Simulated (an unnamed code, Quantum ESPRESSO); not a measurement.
# Cu(111), 3 layers, 2×2 cell, Se on a fcc site: simulated STM images, part 2 of 4

What would a tunnelling microscope show on Cu(111), 3 layers, 2×2 cell, Se on a fcc site at either bias?

Quantum ESPRESSO 7.5; plane-wave DFT, PBEsol, GBRV ultrasoft pseudopotentials; geometry and cross-check by the unnamed code with PAW datasets.

So far. Step 2 (Relaxation with the unnamed code): The relaxation lowers the energy by 20 meV an atom. Held were the atoms numbered 1, 2, 3 and 4; the forces quoted are those on the free ones.

## Step 3: Ground state

The faces differ, yet the run goes without a dipole correction: the window maps sit close to the surface, but its vacuum levels are no clean work functions.

Level of this step: plane-wave DFT, PBEsol, GBRV ultrasoft pseudopotentials (Quantum ESPRESSO 7.5).

The input, scf.in:

```
&control
  prefix = 'scf'
  outdir = './out'
  pseudo_dir = './pseudo'
  calculation = 'scf'
  tprnfor = .true.
/
&system
  ibrav = 0
  nat = 13
  ntyp = 2
  ecutwfc = 40
  ecutrho = 200
  occupations = 'smearing'
  smearing = 'gaussian'
  degauss = 0.01
/
&electrons
  conv_thr = 1e-07
  mixing_beta = 0.4
  electron_maxstep = 120
  mixing_mode = 'local-TF'
/
ATOMIC_SPECIES
  Cu  63.5460  cu_pbesol_v1.2.uspp.F.UPF
  Se  78.9710  se_pbesol_v1.uspp.F.UPF
CELL_PARAMETERS angstrom
  5.10531096016979 0.00000000000000 0.00000000000000
  2.55265548008490 4.42132898572616 0.00000000000000
  0.00000000000000 0.00000000000000 21.16846894350000
ATOMIC_POSITIONS crystal
  Cu  0.166666666667 0.166666666667 0.354300541100
  Cu  0.166666666667 0.666666666667 0.354300541100
  Cu  0.666666666667 0.166666666667 0.354300541100
  Cu  0.666666666667 0.666666666667 0.354300541100
  Cu  0.333373478241 0.333373478241 0.452822515967
  Cu  0.333373478241 0.833253043518 0.452822515967
  Cu  0.833253043518 0.333373478241 0.452822515967
  Cu  0.833333333333 0.833333333333 0.454387866285
  Cu  -0.004556437725 -0.004556437725 0.552384682502
  Cu  -0.004556437725 0.509112875450 0.552384682502
  Cu  0.509112875450 -0.004556437725 0.552384682502
  Cu  0.500000000000 0.500000000000 0.550958584205
  Se  0.166666666667 0.166666666667 0.637113902486
K_POINTS automatic
  6 6 1 0 0 0
```

On the command line:

```console
$ OMP_NUM_THREADS=1 mpirun -n 8 pw.x -nk 2 -in scf.in > scf.out
```

Output:

```text
Program PWSCF v.7.5 starts
[citation notice left out]

     Parallel version (MPI & OpenMP), running on       8 processor cores
     Number of MPI processes:                 8
     Threads/MPI process:                     1

     MPI processes distributed on     1 nodes
[...]
Current dimensions of program PWSCF are:
     Max number of different atomic species (ntypx) = 10
     Max number of k-points (npk) =  40000
     Max angular momentum in pseudopotentials (lmaxx) =  4
     Message from routine setup:
     using ibrav=0 with symmetry is DISCOURAGED, use correct ibrav instead

     K-points division:     npool     =       2
     R & G space division:  proc/nbgrp/npool/nimage =       4
     Subspace diagonalization in iterative solution of the eigenvalue problem:
     a serial algorithm will be used

     Parallelization info
     --------------------
     sticks:   dense  smooth     PW     G-vecs:    dense   smooth      PW
     Min         321     256     75                38523    27550    4244
     Max         322     257     76                38532    27567    4247
     Sum        1285    1027    301               154105   110243   16983

     Using Slab Decomposition

     bravais-lattice index     =            0
     lattice parameter (alat)  =       9.6476  a.u.
     unit-cell volume          =    3224.4903 (a.u.)^3
     number of atoms/cell      =           13
     number of atomic types    =            2
     number of electrons       =       234.00
     number of Kohn-Sham states=          140
     kinetic-energy cutoff     =      40.0000  Ry
     charge density cutoff     =     200.0000  Ry
     scf convergence threshold =      1.0E-07
     mixing beta               =       0.4000
     number of iterations used =            8  local-TF  mixing
     Exchange-correlation= SLA  PW   PSX  PSC
                           (   1   4  10   8   0   0   0)

     celldm(1)=   9.647639  celldm(2)=   0.000000  celldm(3)=   0.000000
     celldm(4)=   0.000000  celldm(5)=   0.000000  celldm(6)=   0.000000

     crystal axes: (cart. coord. in units of alat)
               a(1) = (   1.000000   0.000000   0.000000 )
               a(2) = (   0.500000   0.866025   0.000000 )
               a(3) = (   0.000000   0.000000   4.146362 )

     reciprocal axes: (cart. coord. in units 2 pi/alat)
               b(1) = (  1.000000 -0.577350  0.000000 )
               b(2) = (  0.000000  1.154701  0.000000 )
               b(3) = (  0.000000  0.000000  0.241175 )

     PseudoPot. # 1 for Cu read from file:
     ./pseudo/cu_pbesol_v1.2.uspp.F.UPF
     Pseudo is Ultrasoft + core correction, Zval = 19.0
     Generated by new atomic code, or converted to UPF format
     Using radial grid of  867 points,  6 beta functions with:
                l(1) =   0
                l(2) =   0
                l(3) =   1
                l(4) =   1
                l(5) =   2
                l(6) =   2
     Q(r) pseudized with  8 coefficients,  rinner =    1.150   1.150   1.150
                                                       1.150   1.150

     PseudoPot. # 2 for Se read from file:
     ./pseudo/se_pbesol_v1.uspp.F.UPF
     Pseudo is Ultrasoft + core correction, Zval =  6.0
     Generated by new atomic code, or converted to UPF format
     Using radial grid of  877 points,  6 beta functions with:
                l(1) =   0
                l(2) =   0
                l(3) =   1
                l(4) =   1
                l(5) =   2
                l(6) =   2
     Q(r) pseudized with  8 coefficients,  rinner =    1.300   1.300   1.300
                                                       1.300   1.300

     atomic species   valence    mass     pseudopotential
     Cu               19.00    63.54600     Cu( 1.00)
     Se                6.00    78.97100     Se( 1.00)

      6 Sym. Ops. (no inversion) found ( 4 have fractional translation)

   Cartesian axes

     site n.     atom                  positions (alat units)
         1        Cu     tau(   1) = (   0.2500000   0.1443376   1.4690584  )
         2        Cu     tau(   2) = (   0.5000000   0.5773503   1.4690584  )
         3        Cu     tau(   3) = (   0.7500000   0.1443376   1.4690584  )
         4        Cu     tau(   4) = (   1.0000000   0.5773503   1.4690584  )
         5        Cu     tau(   5) = (   0.5000602   0.2887099   1.8775662  )
         6        Cu     tau(   6) = (   0.7500000   0.7216183   1.8775662  )
         7        Cu     tau(   7) = (   0.9999398   0.2887099   1.8775662  )
         8        Cu     tau(   8) = (   1.2500000   0.7216878   1.8840567  )
         9        Cu     tau(   9) = (  -0.0068347  -0.0039460   2.2903870  )
        10        Cu     tau(  10) = (   0.2500000   0.4409047   2.2903870  )
        11        Cu     tau(  11) = (   0.5068347  -0.0039460   2.2903870  )
        12        Cu     tau(  12) = (   0.7500000   0.4330127   2.2844739  )
        13        Se     tau(  13) = (   0.2500000   0.1443376   2.6417051  )

     number of k points=     7  Gaussian smearing, width (Ry)=  0.0100
                       cart. coord. in units 2pi/alat
        k(    1) = (   0.0000000   0.0000000   0.0000000), wk =   0.0555556
        k(    2) = (   0.0000000   0.1924501   0.0000000), wk =   0.3333333
        k(    3) = (   0.0000000   0.3849002   0.0000000), wk =   0.3333333
        k(    4) = (   0.0000000  -0.5773503   0.0000000), wk =   0.1666667
        k(    5) = (   0.1666667   0.2886751   0.0000000), wk =   0.3333333
        k(    6) = (   0.1666667  -0.6735753   0.0000000), wk =   0.6666667
        k(    7) = (   0.3333333  -0.5773503   0.0000000), wk =   0.1111111

     Dense  grid:   154105 G-vectors     FFT dimensions: (  48,  48, 192)

     Smooth grid:   110243 G-vectors     FFT dimensions: (  40,  40, 162)

     Initial potential from superposition of free atoms

     starting charge     221.9999, renormalised to     234.0000

     negative rho (up, down):  4.609E-04 0.000E+00
     Starting wfcs are  160 randomized atomic wfcs

     Self-consistent Calculation

     iteration #  1     ecut=    40.00 Ry     beta= 0.40
     Davidson diagonalization with overlap
     ethr =  1.00E-02,  avg # of iterations =  9.0

     negative rho (up, down):  1.135E-01 0.000E+00

     total energy              =   -4866.72617585 Ry
[...]
0.1097   0.1158   0.1402   0.1961   0.2123   0.2680   0.3026   0.3202
     0.3558   0.7919   0.8453   1.2619   1.7564   1.8098   2.1079   2.5965
     2.9003   3.6647   4.0992   4.1283   5.0911   6.4391   6.4540   6.5402
     6.7055   7.0549   7.3591   7.5367   7.6094   8.1238   8.5431   8.7370
     9.0210   9.0895   9.5960  10.2062

          k = 0.0000 0.3849 0.0000 ( 13777 PWs)   bands (ev):

  -110.5876-110.5044-110.4993-110.4979-110.4606-110.4564-110.4549-110.2603
  -110.2175-110.2135-110.2120-110.1633 -68.1588 -68.1329 -68.1295 -68.1113
   -68.0945 -68.0888 -68.0538 -68.0514 -68.0479 -68.0275 -68.0230 -68.0183
   -68.0103 -68.0019 -67.9935 -67.9933 -67.9874 -67.9870 -67.9802 -67.9768
   -67.9728 -67.8505 -67.8419 -67.8175 -67.7982 -67.7889 -67.7796 -67.7723
   -67.7574 -67.7566 -67.7410 -67.7389 -67.7066 -67.7029 -67.7015 -67.6727
   -11.1794  -6.1185  -4.3251  -4.0677  -3.1509  -3.0273  -2.9042  -2.8889
    -2.7046  -2.6445  -2.4773  -2.3427  -2.3062  -2.2301  -2.1498  -2.0730
    -1.8882  -1.8795  -1.7914  -1.6972  -1.6578  -1.6073  -1.5735  -1.4610
    -1.4355  -1.3698  -1.3605  -1.2582  -1.1912  -1.1531  -1.1352  -1.0648
    -1.0357  -0.9978  -0.9451  -0.9337  -0.9293  -0.8842  -0.7608  -0.7033
    -0.6761  -0.6754  -0.6445  -0.6401  -0.5747  -0.5066  -0.4923  -0.4310
    -0.3498  -0.3419  -0.2381  -0.2312  -0.2050  -0.1474  -0.1435  -0.1302
    -0.0715  -0.0102   0.0100   0.0410   0.1155   0.1272   0.1659   0.2269
     0.2370   0.5880   0.8294   1.3236   1.7122   1.7676   2.2051   2.8941
     3.1240   3.8793   4.4445   5.4015   5.6825   6.6815   7.0534   7.1171
     7.2191   7.7134   7.9458   8.3035   8.4259   8.7441   9.1522   9.3167
     9.6205   9.7215   9.8928  10.1728

          k = 0.0000-0.5774 0.0000 ( 13770 PWs)   bands (ev):

  -110.5876-110.5037-110.5000-110.4979-110.4597-110.4573-110.4549-110.2602
  -110.2168-110.2143-110.2120-110.1633 -68.1576 -68.1318 -68.1272 -68.1081
   -68.0966 -68.0880 -68.0509 -68.0475 -68.0444 -68.0313 -68.0223 -68.0154
   -68.0097 -68.0063 -67.9986 -67.9958 -67.9899 -67.9873 -67.9805 -67.9776
   -67.9729 -67.8477 -67.8327 -67.8173 -67.7944 -67.7905 -67.7857 -67.7793
   -67.7588 -67.7566 -67.7420 -67.7392 -67.7059 -67.7036 -67.7015 -67.6727
   -11.1587  -5.2179  -5.1159  -3.7009  -3.5627  -2.8280  -2.8236  -2.6302
    -2.5409  -2.5284  -2.4356  -2.2705  -2.2030  -2.0864  -2.0307  -1.9675
    -1.9292  -1.9100  -1.8325  -1.8123  -1.6700  -1.6398  -1.6251  -1.5863
    -1.5598  -1.4986  -1.3804  -1.3136  -1.2746  -1.2029  -1.1536  -1.1297
    -1.0598  -1.0560  -1.0167  -0.9718  -0.9648  -0.9468  -0.9019  -0.8976
    -0.8433  -0.7443  -0.6893  -0.6445  -0.5951  -0.5862  -0.5816  -0.5002
    -0.4727  -0.3884  -0.3799  -0.3111  -0.2837  -0.2832  -0.2390  -0.2305
    -0.1717  -0.1389  -0.0481  -0.0231   0.1065   0.1106   0.1545   0.2116
     0.2428   0.6840   0.8322   1.2305   1.7514   1.7863   2.4924   2.8795
     3.2040   3.7672   4.8421   5.5441   5.8501   6.8087   7.7152   7.9946
     8.2784   8.3774   8.4212   8.6718   8.7833   8.8227   8.9963   9.1010
     9.3792   9.4990  10.0510  10.1654

          k = 0.1667 0.2887 0.0000 ( 13776 PWs)   bands (ev):

  -110.5876-110.5046-110.4990-110.4979-110.4609-110.4561-110.4549-110.2603
  -110.2178-110.2132-110.2120-110.1633 -68.1594 -68.1332 -68.1308 -68.1125
   -68.0939 -68.0890 -68.0562 -68.0520 -68.0491 -68.0262 -68.0230 -68.0195
   -68.0113 -67.9989 -67.9942 -67.9906 -67.9874 -67.9827 -67.9825 -67.9760
   -67.9731 -67.8513 -67.8458 -67.8193 -67.7981 -67.7862 -67.7809 -67.7673
   -67.7573 -67.7566 -67.7403 -67.7389 -67.7069 -67.7026 -67.7015 -67.6727
   -11.1897  -6.3200  -4.4728  -3.5208  -3.4992  -3.1355  -2.9844  -2.8964
    -2.7185  -2.6672  -2.4935  -2.3874  -2.3498  -2.2498  -2.2297  -2.1349
    -1.9083  -1.8847  -1.8186  -1.6574  -1.6194  -1.5560  -1.4936  -1.4235
    -1.3741  -1.3527  -1.3106  -1.2144  -1.1702  -1.1595  -1.1353  -1.0681
    -1.0391  -0.9973  -0.9747  -0.9324  -0.9060  -0.8756  -0.7463  -0.6625
    -0.6528  -0.6259  -0.5270  -0.5205  -0.4954  -0.4756  -0.4396  -0.3665
    -0.3394  -0.2929  -0.2422  -0.1721  -0.1528  -0.1159  -0.0675  -0.0349
     0.0003   0.0584   0.0832   0.1015   0.1500   0.1546   0.1750   0.3587
     0.4515   0.5266   0.6977   0.7777   1.6034   1.8373   2.3508   3.0324
     3.5625   4.0270   4.1342   4.5459   5.4573   6.6582   6.8541   7.1113
     7.2525   7.6067   7.7208   7.9995   8.1098   8.6885   8.7896   8.9735
     9.5258   9.6380   9.9646  10.2603

          k = 0.1667-0.6736 0.0000 ( 13767 PWs)   bands (ev):

  -110.5876-110.5037-110.5000-110.4979-110.4597-110.4573-110.4549-110.2602
  -110.2168-110.2144-110.2120-110.1633 -68.1576 -68.1311 -68.1279 -68.1079
   -68.0973 -68.0876 -68.0508 -68.0467 -68.0439 -68.0314 -68.0256 -68.0164
   -68.0082 -68.0046 -67.9983 -67.9950 -67.9897 -67.9863 -67.9830 -67.9770
   -67.9734 -67.8460 -67.8363 -67.8127 -67.8017 -67.7900 -67.7822 -67.7773
   -67.7604 -67.7566 -67.7415 -67.7397 -67.7059 -67.7037 -67.7014 -67.6727
   -11.1589  -5.5313  -4.4858  -3.8635  -3.6022  -3.2353  -2.8099  -2.6805
    -2.4608  -2.4085  -2.3754  -2.2436  -2.1823  -2.1169  -2.0555  -1.9834
    -1.9322  -1.8517  -1.8218  -1.7544  -1.7192  -1.6932  -1.6479  -1.6024
    -1.5490  -1.4477  -1.4364  -1.3513  -1.2514  -1.2211  -1.1852  -1.1482
    -1.1363  -1.1058  -1.0302  -1.0038  -0.9650  -0.9129  -0.8761  -0.8510
    -0.7798  -0.7413  -0.7124  -0.6625  -0.5981  -0.5688  -0.4932  -0.4698
    -0.4441  -0.3784  -0.3467  -0.2904  -0.2690  -0.2293  -0.1896  -0.1261
    -0.0709  -0.0239   0.0070   0.0459   0.0749   0.0987   0.1321   0.1665
     0.1882   0.5052   0.6735   0.8297   1.3482   1.9233   2.7539   3.2414
     3.6190   4.3746   4.6640   5.4842   5.7744   6.4406   7.3109   7.6385
     7.7147   7.8814   8.1362   8.4836   8.6195   8.9340   9.2397   9.3345
     9.6879   9.7092   9.9782  10.1935

[...]
the Fermi energy is     1.7508 ev

!    total energy              =   -4885.18264065 Ry
     estimated scf accuracy    <       0.00000009 Ry
     smearing contrib. (-TS)   =      -0.00613477 Ry
     internal energy E=F+TS    =   -4885.17650589 Ry

     The total energy is F=E-TS. E is the sum of the following terms:
     one-electron contribution =  -31407.88846915 Ry
     hartree contribution      =   15723.39477320 Ry
     xc contribution           =    -489.71985691 Ry
     ewald contribution        =   11289.03704697 Ry

     convergence has been achieved in  19 iterations

     negative rho (up, down):  4.344E-04 0.000E+00

     Forces acting on atoms (cartesian axes, Ry/au):

     atom    1 type  1   force =     0.00000000    0.00000000    0.01485616
     atom    2 type  1   force =     0.00071898   -0.00041511    0.00989543
     atom    3 type  1   force =     0.00000000    0.00083021    0.00989543
     atom    4 type  1   force =    -0.00071898   -0.00041511    0.00989543
     atom    5 type  1   force =     0.00041225    0.00023801   -0.00017407
     atom    6 type  1   force =     0.00000000   -0.00047603   -0.00017407
     atom    7 type  1   force =    -0.00041225    0.00023801   -0.00017407
     atom    8 type  1   force =     0.00000000    0.00000000    0.00117439
     atom    9 type  1   force =     0.00163451    0.00094368   -0.00480482
     atom   10 type  1   force =     0.00000000   -0.00188737   -0.00480482
     atom   11 type  1   force =    -0.00163451    0.00094368   -0.00480482
     atom   12 type  1   force =     0.00000000    0.00000000   -0.00991750
     atom   13 type  2   force =     0.00000000    0.00000000   -0.02086266

     Total force =     0.033649     Total SCF correction =     0.002755

[...]
=------------------------------------------------------------------------------=
   JOB DONE.
=------------------------------------------------------------------------------=
```

Read from the output:

```
free energy             : -66466.2959 eV
energy at zero smearing : -66466.2541 eV
Fermi energy            : 1.751 eV
```

## Step 4: Electrostatic potential

The electrostatic potential (plot_num = 11) is written and averaged over planes.

The input, pot.in:

```
&inputpp
  prefix = 'scf'
  outdir = './out'
  filplot = 'pot.dat'
  plot_num = 11
/
```

On the command line:

```console
$ OMP_NUM_THREADS=1 mpirun -n 8 pp.x -in pot.in > pot.out
```

Output:

```text
[banner, memory and clock lines left out]
Program POST-PROC v.7.5 starts

          URL

     ./out/scf.save/

     IMPORTANT: XC functional enforced from input :
     Exchange-correlation= PBESOL
                           (   1   4  10   8   0   0   0)
     Any further DFT definition will be discarded
     Please, verify this is what you really want

     negative rho (up, down):  4.344E-04 0.000E+00

     Calling punch_plot, plot_num =  11
     Writing data to file  pot.dat
     Message from routine chdens:
     namelist plot not found or invalid, exiting
```

This step gave:

| Item | Value |
| --- | --- |
| slope of the potential above | -0.01900 eV/Å |
| upper vacuum line continued to the top atoms, over the Fermi level | 5.188 eV |
| slope of the potential below | -0.01911 eV/Å |
| lower vacuum line continued to the bottom atoms, over the Fermi level | 4.899 eV |

The potential energy, planar mean oscillates, so the rows of the table below give means over windows of 1 Å about each position, cut where the curve ends. Its maxima inside the range that stand out by 2 % of the span (Å: eV): 8.5: 0.165, 10.7: 0.157, 12.8: 0.156. Its minima: 7.5: -24.2, 9.6: -24.3, 11.7: -24.3, 13.5: -3.82.

Electrostatic potential energy of an electron; zero at the Fermi level. Potential energy, planar mean against z; means over each step:

z (Å), potential energy, planar mean (eV) and a bar from the least value:
```
        0        5.0 ##############################
        1        5.0 ##############################
        2        5.0 ##############################
        3        5.0 ##############################
        4        5.0 ##############################
        5        4.9 ##############################
        6        3.8 ############################
        7      -10.0 #######
        8      -10.2 #######
        9       -8.2 ##########
       10      -12.6 ###
       11       -6.1 #############
       12      -14.6 
       13       -1.6 ####################
       14        0.3 #######################
       15        4.8 ##############################
       16        5.1 ##############################
       17        5.1 ##############################
       18        5.1 ##############################
       19        5.1 ##############################
       20        5.1 ##############################
       21        5.0 ##############################
```

The vacuum slopes by 19 meV/Å, alike on both sides: the field of the images of an uncorrected polar slab, so these levels are no clean work functions.

(Continued in part 3 of 4.)

[Logs are printed without paths, hosts, clocks, repeated set-up lines and the standing remarks that a program may print on its own settings, such as how far it seeks lower states.]

[Hosts, paths, dates, database ids (printed as entryN), source tags and the programs' standing remarks are cut or masked in the printed files.]

[Maps of the electrostatic potential energy from the unnamed code leave out the sawtooth potential of an applied field or a dipole correction, so their vacuum need not be flat; planar profiles and work functions include it.]
